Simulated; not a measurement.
# What other settings do to the phonons of KZnIF2 (built on the sites of a database entry of KZnF3)

Which inputs matter for the phonons of KZnIF2 (built on the sites of a database entry of KZnF3), and which break the run?

Main program and level: unnamed code; DFT PBEsol, scalar-relativistic, plane waves, PAW.

Report form: the programs' logs are mostly left out.

The structure was built from a prototype and need not be the compound's stable phase.

## (1) The starting structure

It takes space group P4/mmm (No. 123, tetragonal). The conventional cell has a = 4.382 Å, b = 4.382 Å, c = 5.323 Å, α = 90.00°, β = 90.00°, γ = 90.00°. Nearest to K lie 4 I at 3.10 Å. Nearest to Zn lie 4 F at 2.19 Å and 2 I at 2.66 Å. Nearest to F lie 2 Zn at 2.19 Å. Nearest to I lie 2 Zn at 2.66 Å and 4 K at 3.10 Å. Farther neighbours and most contacts between anions are not listed.

## (2) Modes at Γ

The cell comes from relaxations at this level that are not shown. The zone centre comes first: it holds the modes that light can see, as far as symmetry allows. The response to a homogeneous field gives the Born charges and the dielectric tensor.

input.yaml

```yaml
crystal:
  lattice:
    - [4.3820292971, 0.0, 0.0]
    - [0.0, 5.3225750611, 0.0]
    - [0.0, 0.0, 4.3820292971]
  atoms:
    - { symbol: K, position: [0.0, 0.0, 0.0] }
    - { symbol: Zn, position: [0.5, 0.5, 0.5] }
    - { symbol: F, position: [0.5, 0.5, 0.0] }
    - { symbol: F, position: [0.0, 0.5, 0.5] }
    - { symbol: I, position: [0.5, 0.0, 0.5] }
kpoints:
  mp_grid: { grid: [6, 4, 6] }
hamiltonian:
  xc: pbesol
scf:
  occupations: { method: fixed }
output:
  eigenvalues: true
phonons:
  method: dfpt
  dielectric: true
  rigid_motions: translations
```

Run with:

```bash
> dft run input.yaml --threads 8 --pin off --max-ram 14336MiB --backend cpu --events-out ev --progress --plain --runs-dir out
```

The job ended after 43 s (8 threads of Arm Neoverse V2, shared host; peak memory 1.4 GiB).

A gap read on the k-mesh alone can miss the band edges.

This step gave:

* gap on the k-mesh: 1.676 eV
* volume per atom: 20.44 Å³
* sum-rule residual before enforcement: 1.62e-4 eV/Å²
* miss of the charge sum rule: 0.002919 e
* estimated error of the dielectric tensor: 0.01525
* estimated error of the Born charges: 0.02385 e
* point group: 4/mmm
* highest optical mode at the zone centre (no LO-TO term): 215.1 cm⁻¹
* lowest optical zone-centre mode: -120.4 cm⁻¹
* mean high-frequency dielectric constant: 3.531
* largest Born charge (third of the trace): 2.649 e
* top of the zone-centre spectrum with the field: 259.9 cm⁻¹

Without the LO-TO term. Patterns of degenerate modes are one choice out of their space. The modes at Γ (shares of kinetic energy by element, %) (negative means imaginary):

```
mode  frequency (cm⁻¹)      symmetry  K %  Zn %  F %  I %
   1            -120.4           A2u   82     1   10    7
   2            -107.6            Eu    1    61   32    6
   3            -107.6            Eu    1    61   32    6
   4               0.0      acoustic   15    24   14   47
   5               0.0      acoustic   15    24   14   47
   6               0.0      acoustic   15    24   14   47
   7              32.9            Eu    9     8   62   22
   8              32.9            Eu    9     8   62   22
   9             118.6           B2u    0     0  100    0
  10             152.8           A2u    4    36   60    1
  11             184.2  not assigned    1     7   89    4
  12             184.2  not assigned    1     7   89    4
  13             184.3  not assigned    0    40   16   45
  14             215.1            Eu   75     1    3   21
  15             215.1            Eu   75     1    3   21
```

Displacements in mode 1 (-120.4 cm⁻¹), the largest set to 1:
```
K1   0.00  1.00  0.00
Zn2  0.00 -0.07  0.00
F3   0.00 -0.36  0.00
F4   0.00 -0.36  0.00
I5   0.00 -0.17  0.00
```

Displacements in mode 9 (118.6 cm⁻¹), the largest set to 1:
```
K1   0.00  0.00  0.00
Zn2  0.00  0.00  0.00
F3   0.00 -1.00  0.00
F4   0.00  1.00  0.00
I5   0.00  0.00  0.00
```

Before it was imposed, the acoustic sum rule was missed by 1.6e-4 eV/Å² and the charge sum rule by 0.0029 e. Small misses are needed for a sound result but don't prove that mesh and cutoff are converged. The lowest optical mode is imaginary, 120.4i cm⁻¹, so the energy falls along it.

The log warns of the k mesh: “the force constants stand on the 6×4×6 k-mesh, whose period is 9.98 times the interband length at k = (0.0000, 0.0000, 0.0000), direct gap 1.847 eV, under 14: take them and everything formed from them as unconverged”.

## (3) The dispersion

Stability and thermal properties need the whole zone. Linear response on a 2×2×2 q mesh gives force constants as far as a supercell of that size would, and the tensors from the zone-centre run are typed in so that the long-range dipole term is interpolated apart.

input.yaml, the sections that differ from step 2:

```yaml
phonons:
  method: dfpt
  qmesh: [2, 2, 2]
  temperatures: { t_max: 1000, t_step: 50 }
  qpath:
    path:
      - [[0.0, 0.0, 0.0], [0.0, 0.0, -0.5], [-0.5, 0.0, -0.5], [0.0, 0.0, 0.0], [0.0, -0.5, 0.0], [0.0, -0.5, -0.5], [-0.5, -0.5, -0.5], [0.0, -0.5, 0.0]]
      - [[0.0, 0.0, -0.5], [0.0, -0.5, -0.5]]
      - [[-0.5, 0.0, -0.5], [-0.5, -0.5, -0.5]]
    npoints: 10
  non_analytic_term:
    high_frequency_dielectric_tensor: [[3.2151, 0.0, 0.0], [0.0, 4.1619, 0.0], [0.0, 0.0, 3.2151]]
    born_effective_charges:
      - { species: K, tensor: [[1.1373, 0.0, 0.0], [0.0, 1.0049, 0.0], [0.0, 0.0, 1.1373]] }
      - { species: Zn, tensor: [[2.3264, 0.0, 0.0], [0.0, 3.2937, 0.0], [0.0, 0.0, 2.3264]] }
      - { species: F, tensor: [[-0.7112, 0.0, 0.0], [0.0, -1.3908, 0.0], [0.0, 0.0, -2.277]] }
      - { species: F, tensor: [[-2.277, 0.0, 0.0], [0.0, -1.3908, 0.0], [0.0, 0.0, -0.7112]] }
      - { species: I, tensor: [[-0.4755, 0.0, 0.0], [0.0, -1.5169, 0.0], [0.0, 0.0, -0.4755]] }
    source: "zone-centre run at this cell"
# crystal, kpoints, hamiltonian, scf, output: as in step 2
```

Run time: 1.8 min. Hardware: 8 threads; peak memory 0.92 GiB; 13 min of CPU time.

Numbers from this step:

```yaml
gap_on_the_k_mesh: 1.677 eV
sum_rule_residual_before_enforcement: 5.99e-5 eV/Å²
lowest_frequency_on_the_path: -188.6 cm⁻¹
highest_frequency_on_the_path_or_at_a_solved_wavevector: 288.4 cm⁻¹
lowest_mode_on_the_q_mesh_acoustic_modes_at_gamma_apart: -188.6 cm⁻¹
```

Frequencies (cm⁻¹) solved at each irreducible wavevector; negative means imaginary. Frequencies by wavevector, by row:

```
q in reciprocal lattice units  star  mode 1  mode 2  mode 3  mode 4  mode 13  mode 14  mode 15
                        0 0 0     1  -120.4  -107.6  -107.6       0    184.3    215.1    215.1
                     0 0 -0.5     2  -110.7  -104.6    23.1    76.4    189.3    193.1    258.3
                     0 -0.5 0     1  -101.5  -101.5   -82.7    -3.7    213.7    213.7    262.2
                  0 -0.5 -0.5     2  -114.4  -109.2  -100.2    85.1    187.2    204.8    235.3
                  -0.5 0 -0.5     1  -187.1  -107.2   -31.9   -31.9    228.9    228.9    288.4
               -0.5 -0.5 -0.5     1  -188.6  -111.6   -80.5   -58.1    220.9    226.5    226.5
```

Symmetry leaves 6 wavevectors to solve. The lowest mode among them, the acoustic zeros apart, lies at q = (-0.5, -0.5, -0.5) and is imaginary, 188.6i cm⁻¹, so the energy falls along it.

## (4) Test: a typed displacement of 0.3 Å

The change under test: a typed displacement of 0.3 Å. A short step drowns in force noise and a long one picks up anharmonic terms. Against the base run the input also has finite displacements, to which this key belongs, in place of linear response, in the unit cell, no typed dielectric and Born tensors and a cap on SCF iterations.

input.yaml, the sections that differ from step 3:

```yaml
scf:
  occupations: { method: fixed }
  max_iter: 60
phonons:
  method: fd
  supercell: [1, 1, 1]
  amplitude: 0.3
# crystal, kpoints, hamiltonian, output: as in step 3
```

Run time: 37 s. Hardware: 8 threads; peak memory 0.58 GiB.

This step gave:

```yaml
gap_on_the_k_mesh: 1.676 eV
sum_rule_residual_before_enforcement: 6.90e-4 eV/Å²
```

Without the LO-TO term. Patterns of degenerate modes are one choice out of their space. The modes at Γ (shares of kinetic energy by element, %) (negative means imaginary):

```
mode  frequency (cm⁻¹)      symmetry  K %  Zn %  F %  I %
   1            -120.4           A2u   82     1   10    7
   2            -107.5            Eu    1    61   32    6
   3            -107.5            Eu    1    61   32    6
   4               0.0      acoustic   15    24   14   47
   5               0.0      acoustic   15    24   14   47
   6               0.0      acoustic   15    24   14   47
   7              33.0            Eu    9     8   62   22
   8              33.0            Eu    9     8   62   22
   9             118.6           B2u    0     0  100    0
  10             152.8           A2u    4    36   60    1
  11             184.3  not assigned    1     7   89    4
  12             184.3  not assigned    1     7   89    4
  13             184.3  not assigned    0    40   16   44
  14             215.1            Eu   75     1    3   21
  15             215.1            Eu   75     1    3   21
```

With finite displacements and a typed displacement of 0.3 Å in place of linear response, the modes at Γ move by up to 0.1 cm⁻¹. The program judged the typed step too long and went on with 0.01875 Å, as its log says.

## (5) Test: symmetry off

The change under test: symmetry off. The result should not change, only the cost. Against the base run the input also has no typed dielectric and Born tensors and no q mesh.

input.yaml: that of step 4 with these lines changed.

```diff
@@ -11,2 +11,3 @@
     - { symbol: I, position: [0.5, 0.0, 0.5] }
+  symmetry: { detect: false }
 kpoints:
@@ -17,3 +18,2 @@
   occupations: { method: fixed }
-  max_iter: 60
 output:
@@ -21,4 +21,2 @@
 phonons:
-  method: fd
-  supercell: [1, 1, 1]
-  amplitude: 0.3
+  method: dfpt
```

It took 43 s on 8 threads; peak memory 1.2 GiB; 5.1 min of CPU time.

This step gave:

| Quantity | Value |
| --- | --- |
| sum-rule residual before enforcement | 3.36e-4 eV/Å² |

Without the LO-TO term. Patterns of degenerate modes are one choice out of their space. The modes at Γ (shares of kinetic energy by element, %) (negative means imaginary):

```
mode  frequency (cm⁻¹)      symmetry  K %  Zn %  F %  I %
   1            -120.4           A2u   82     1   10    7
   2            -107.6            Eu    1    61   32    6
   3            -107.6            Eu    1    61   32    6
   4               0.0      acoustic   15    24   14   47
   5               0.0      acoustic   15    24   14   47
   6               0.0      acoustic   15    24   14   47
   7              32.9            Eu    9     8   62   22
   8              32.9            Eu    9     8   62   22
   9             118.6           B2u    0     0  100    0
  10             152.8           A2u    4    36   60    1
  11             184.2  not assigned    1     7   89    4
  12             184.2  not assigned    1     7   89    4
  13             184.3  not assigned    0    40   16   44
  14             215.1            Eu   75     1    3   21
  15             215.1            Eu   75     1    3   21
```

With symmetry off the modes at Γ move by less than 0.1 cm⁻¹.

## (6) Outcome

* highest optical mode at the zone centre (no LO-TO term), base: 215 cm⁻¹
* lowest optical zone-centre mode, base: -120 cm⁻¹
* highest optical mode at the zone centre (no LO-TO term), a typed displacement of 0.3 Å: 215 cm⁻¹
* lowest optical zone-centre mode, a typed displacement of 0.3 Å: -120 cm⁻¹
* highest optical mode at the zone centre (no LO-TO term), symmetry off: 215 cm⁻¹
* lowest optical zone-centre mode, symmetry off: -120 cm⁻¹

What this shows: With finite displacements and a typed displacement of 0.3 Å in place of linear response, the modes at Γ move by up to 0.1 cm⁻¹. The program judged the typed step too long and went on with 0.01875 Å, as its log says. With symmetry off the modes at Γ move by less than 0.1 cm⁻¹. The base run itself has imaginary modes: it ran to its end, but the structure is not a minimum. With the field response the log warns that the k mesh is coarse for the force constants too, so the frequencies may not be converged. The q mesh stands for a supercell only 8.8 Å across, so branches between the solved wavevectors are rough. Spin-orbit coupling is left out, which can matter for the heavy elements here. The starting cell was built on a prototype and not taken from a measurement, so the phase need not exist. These are harmonic frequencies at zero temperature: anharmonic shifts, linewidths and thermal expansion are left out.

[Logs are printed without paths, hosts, clocks, repeated set-up lines and the standing remarks that a program may print on its own settings, such as how far it seeks lower states.]

[Hosts, paths, dates, database ids (printed as entryN), source tags and the programs' standing remarks are cut or masked in the printed files.]
